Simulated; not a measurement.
# How well the gap of AlGaP2 (zincblende [001] superlattice) (P-4m2) can be computed, part 2 of 2

Aim: a best estimate of the quasiparticle gap of AlGaP2 (zincblende [001] superlattice) (P-4m2), with each correction and its cost laid out.

Density functionals, hybrids, G0W0, plane waves, PAW. Known limits of the many-body steps: not at the basis limit; no spin-orbit coupling; coarse k mesh.

So far. Step 4 (HSE06): The gap stands +0.82 eV against LDA. Step 5 (G0W0, 4×4×4 mesh, 59 empty bands, screening to 48 eV): The gap on the mesh goes from 1.42 eV to 1.85 eV, a correction of +0.43 eV. Between the two edge states, bare exchange in place of the xc potential would open the gap by 5.80 eV, and correlation takes back 5.36 eV.

The structure was built from a prototype and need not be the compound's stable phase.

## 6. G0W0, 4×4×4 mesh, 236 empty bands, screening to 120 eV

Level of this step: G0W0 on LDA, plane waves, PAW.

Bands and screening cutoff are moved together, since each hides the error of the other.

input.yaml

```yaml
crystal:
  lattice:
    - [3.8317978724, 0.0, 0.0]
    - [0.0, 3.8317970841, 0.0]
    - [0.0, 0.0, 5.4048412169]
  atoms:
    - { symbol: Ga, position: [0.0, 0.0, 0.124988612] }
    - { symbol: P, position: [0.5, 0.0, 0.3742376891] }
    - { symbol: Al, position: [0.5, 0.5, 0.6249884889] }
    - { symbol: P, position: [0.0, 0.5, 0.8757393448] }
kpoints:
  mp_grid: { grid: [4, 4, 4] }
hamiltonian:
  xc: lda
scf:
  occupations: { method: fixed }
gw:
  n_empty_bands: 236
  ecut_chi: 120.0
  qp_bands: [v2, c2]
  qp_kpoints: band_edges
  screening: { model: contour_deformation }
```

Run with:

```sh
dft run input.yaml --threads 3 --pin off --max-ram 92160MiB --backend cuda --events-out ev --progress --plain --runs-dir out --devices 1 --max-vram 13GiB  # rebuilt from the run's record
```

Numbers of over 12 decimals in the logs are rounded to 6 here.

The program printed:

```text
GPUs: using 1 of 1 available (devices: 1).
[...]
GPU FFT provider: cuFFT
GPU libraries: cuBLAS 13.8.2, cuFFT 12.4.0, cuSOLVER 12.3.4
Crystal: 4 atoms, lattice volume = 79.358 Å³
Basis set: ecut = 420 eV, 1523 PW (Γ)
Bands: 17, of which v1, the nominal top of the filled ones, is band 13 counted from 1 (12 counted from 0)
Symmetry: 8 space group operations
[...]
k-points: 18 of 64 (time reversal used)
[...]
GPU buffer pool allocated for 29160 grid points (all kernels)
[...]
SCF iter   1: F=—  HF=-5673.713467 eV  |F-HF|=—  |Δ(HF+E_count)|=         —  Δρ=5.14e-3  dr2=1.86e-2  ethr=1.77e-3  ⟨swp⟩=4.9  Hψ=1503  notcnv=0  defer=33
[...]
SCF iter   7: F=-5673.705018 eV  HF=-5673.705018 eV  |F-HF|=2.28e-9  |Δ(HF+E_count)|=   2.30e-9  Δρ=3.85e-6  dr2=9.10e-9  ethr=3.85e-10  ⟨swp⟩=7.8  Hψ=1518  notcnv=0
SCF 1 converged in 7 iterations: F = -5673.705018 eV  dr2 = 9.10e-9
[...]
G₀W₀ screening: q 1/18
[... further progress lines ...]
SCF converged after 7 iterations
Free energy (F): -5673.705018 eV
[...]
Internal energy: -5673.705018 eV  (E = F + TS)
E sigma→0 (E₀):  -5673.705018 eV
Fermi energy:    6.115654 eV
[...]
--- Band table (eV; the first three rows and the last of 18) ---
  k-point 0: bands = [... 9 lower, 3.6282, 6.0683, 6.1157, 6.1157, 7.5903, 7.8318, 8.9224, 10.2442]
  k-point 1: bands = [... 9 lower, 3.8670, 4.7992, 5.5395, 5.5395, 7.6925, 8.5882, 9.5500, 10.0324]
  k-point 2: bands = [... 9 lower, 4.4185, 4.4185, 4.7218, 4.7218, 8.2708, 8.6177, 9.9298, 9.9629]
  k-point 17: bands = [... 9 lower, 2.4842, 2.7281, 2.8567, 2.8567, 10.5031, 10.5031, 11.2771, 11.8146]
[...]
0    12      6.1157   -16.6773     1.3547   -14.8945  0.7622     5.6856     5.6875  root
     0    13      6.1157   -16.6773     1.3547   -14.8945  0.7622     5.6856     5.6875  root
     0    14      7.5903    -6.6292    -3.8092   -10.6920  0.7876     7.8445     7.8438  root
     0    15      7.8318    -8.0301    -4.0090   -12.5010  0.7827     8.2960     8.2937  root
     1    12      5.5395   -16.2860     1.5095   -14.3362  0.7589     5.0968     5.0991  root
     1    13      5.5395   -16.2860     1.5095   -14.3362  0.7589     5.0968     5.0991  root
     1    14      7.6925    -6.6683    -3.9005   -10.9067  0.7864     8.0316     8.0304  root
     1    15      8.5882    -6.8657    -4.1511   -11.3883  0.7810     8.9615     8.9597  root
     3    12      4.8762   -15.6161     1.5310   -13.6611  0.7564     4.4497     4.4522  root
     3    13      5.9001   -16.6454     1.4389   -14.7719  0.7606     5.4634     5.4655  root
     3    14      8.2310    -6.7522    -4.0471   -11.1520  0.7839     8.5851     8.5836  root
     3    15      9.7067    -8.5045    -4.5787   -13.6453  0.7641    10.2739    10.2687  root
     4    12      5.5465   -16.2262     1.3916   -14.4093  0.7605     5.1191     5.1212  root
     4    13      5.5469   -16.4499     1.5454   -14.4594  0.7585     5.0995     5.1019  root
     4    14      8.4269    -7.8202    -4.1247   -12.3888  0.7807     8.8731     8.8708  root
     4    15      8.9149    -7.1473    -4.2275   -11.8096  0.7777     9.3521     9.3497  root
     8    12      5.1585   -16.6159     1.6190   -14.5652  0.7587     4.7245     4.7268  root
     8    13      5.2033   -16.3836     1.4988   -14.4525  0.7592     4.7687     4.7710  root
     8    14      7.7743    -8.9813    -3.9720   -13.4712  0.7816     8.2951     8.2923  root
     8    15      8.7882    -7.9581    -4.1573   -12.5856  0.7789     9.2610     9.2583  root
    11    12      5.0308   -16.0584     1.5990   -14.0094  0.7561     4.5783     4.5810  root
    11    13      5.1066   -16.2838     1.5839   -14.2505  0.7570     4.6546     4.6572  root
    11    14      9.2664    -7.5276    -4.3227   -12.3155  0.7737     9.7346     9.7316  root
    11    15      9.6943    -6.8878    -4.3247   -11.6354  0.7768    10.1196    10.1171  root
    13    12      4.2717   -15.8657     1.9539   -13.4142  0.7467     3.7703     3.7742  root
    13    13      4.2727   -16.0436     1.8320   -13.7479  0.7507     3.8058     3.8091  root
    13    14      8.3576    -6.9530    -3.9951   -11.3198  0.7837     8.7308     8.7292  root
    13    15      8.8289    -6.4880    -4.0766   -10.8977  0.7830     9.1634     9.1620  root
    15    12      3.6398   -15.8564     2.1386   -13.2233  0.7406     3.1406     3.1453  root
    15    13      3.7041   -15.7916     2.2553   -12.9999  0.7375     3.1621     3.1677  root
    15    14      7.5350    -6.2070    -3.7637   -10.2214  0.7905     7.7864     7.7857  root
    15    15      7.5350    -6.2070    -3.7637   -10.2214  0.7905     7.7864     7.7857  root
```

Elapsed: 20 s, on 1 × NVIDIA H100 80GB HBM3 (shared by 6 runs) with 3 threads of AMD EPYC 7R13 (Zen 3), shared host; peak memory 1.3 GiB; 38 s of CPU time.

This step gave:

- bands summed: 249
- RPA ε∞ on this mesh (eigenvalues): 10.10, 12.04, 12.04
- plane waves in the screening matrix: 229
- q-points in the mesh: 64
- G0W0 gap on the mesh: 2.098 eV
- k of the valence top: 0, 0, 0
- k of the conduction bottom: -0.5, -0.5, 0
- starting gap on the mesh: 1.419 eV
- Z at the valence top: 0.7622
- Z at the conduction bottom: 0.7905
- least direct G0W0 gap on the computed points: 2.156 eV

Against the run with 4×4×4 mesh, 59 empty bands, screening to 48 eV, the gap moves by +0.25 eV.

Limits: finite bands, cutoff and mesh; no spin-orbit coupling; coarse k mesh. v1 is the top filled band, c1 the lowest empty one. The levels before and after the correction (eV, zero at the valence-band top of each column):

```csv
,conduction bottom,valence top
Kohn-Sham,1.42,0.00
G0W0,2.10,0.00
```

```csv
,level,occupation,energy (eV)
Kohn-Sham,Γ v2-v1,2,0.000
Kohn-Sham,Γ c1,0,1.475
Kohn-Sham,Γ c2,0,1.716
Kohn-Sham,(-0.5 -0.5 0) v2,2,-2.476
Kohn-Sham,(-0.5 -0.5 0) v1,2,-2.412
Kohn-Sham,(-0.5 -0.5 0) c1-c2,0,1.419
G0W0,Γ v2-v1,2,0.000
G0W0,Γ c1,0,2.156
G0W0,Γ c2,0,2.606
G0W0,(-0.5 -0.5 0) v2,2,-2.542
G0W0,(-0.5 -0.5 0) v1,2,-2.520
G0W0,(-0.5 -0.5 0) c1-c2,0,2.098
```

The parts of the quasiparticle energy at the two band edges (eV; QP = start + Σx + Σc − Vxc):

```csv
run,edge,start,Σx,Σc,Vxc,Z,QP
72 bands,valence top,6.12,-16.68,1.85,-14.89,0.77,6.18
72 bands,conduction bottom,7.54,-6.21,-3.52,-10.22,0.79,8.03
249 bands,valence top,6.12,-16.68,1.35,-14.89,0.76,5.69
249 bands,conduction bottom,7.54,-6.21,-3.76,-10.22,0.79,7.79
```

## 7. The ladder

Times are wall times on 1 × NVIDIA H100 80GB HBM3 (shared by 6 runs) with 3 threads of AMD EPYC 7R13 (Zen 3), shared host, good to a factor of about two. G0W0 rows are gaps on the mesh, lowered by the amount that the mesh misses the start's edges, a rough step that assumes the same correction there.

```csv
level,gap (eV),least direct gap (eV),time
LDA,1.42,1.49,5 s
LDA+SOC,1.39,1.46,4.3 s
HSE06,2.24,2.29,13 s
G0W0@LDA (59 empty bands),1.85,-,11 s
G0W0@LDA (236 empty bands),2.10,-,20 s
```

## 8. Adding up the best estimate

```csv
term,eV,running total (eV)
"G0W0 on the mesh, top rung",2.098,2.098
"to the limit, by a line in one over the bands through the two top rungs",+0.100,2.198
"spin-orbit change, from LDA",−0.026,2.172
```

## 9. Summary of results

```json
{
  "LDA gap": "1.42 eV, indirect",
  "HSE06": "2.24 eV",
  "G0W0, top rung on the mesh": "2.10 eV",
  "best estimate, G0W0@LDA with spin-orbit change": "2.17 eV",
  "GW settings of the top rung": "4×4×4 mesh, 236 empty bands, screening to 120 eV",
  "known limits": "one-shot GW, static lattice; one k mesh, untested; coarse k mesh"
}
```

**Reading.** The best estimate for G0W0@LDA is 2.17 eV, indirect by LDA+SOC, against 1.39 eV at the start (both with spin-orbit coupling). The limit rests on the two highest rungs, unchecked by another pair. Among the functionals HSE06 comes nearest: +0.04 eV from the estimate without its spin-orbit term (2.20 eV). All runs took 54 s, 58 % of it in G0W0. The 4×4×4 mesh is coarse for this cell (its supercell is 15 Å along the shortest edge). The RPA ε∞ on it, from the LDA start, is 10.10 and 12.04; such meshes misread the long-range screening, most where the gap is narrow.

[Paths, hosts, dates, memory and timing lines, banners, echoed tables and standing remarks are left out of the program output.]

[Logs are printed without paths, hosts, clocks, repeated set-up lines and the standing remarks that a program may print on its own settings, such as how far it seeks lower states.]

[Runs of the session that timed out or met a known fault of the program may be left out.]

[Cells called generated may have been cut or substituted from an entry of the Crystallography Open Database or the Materials Project.]

[Hosts, paths, dates, database ids (printed as entryN), source tags and the programs' standing remarks are cut or masked in the printed files.]
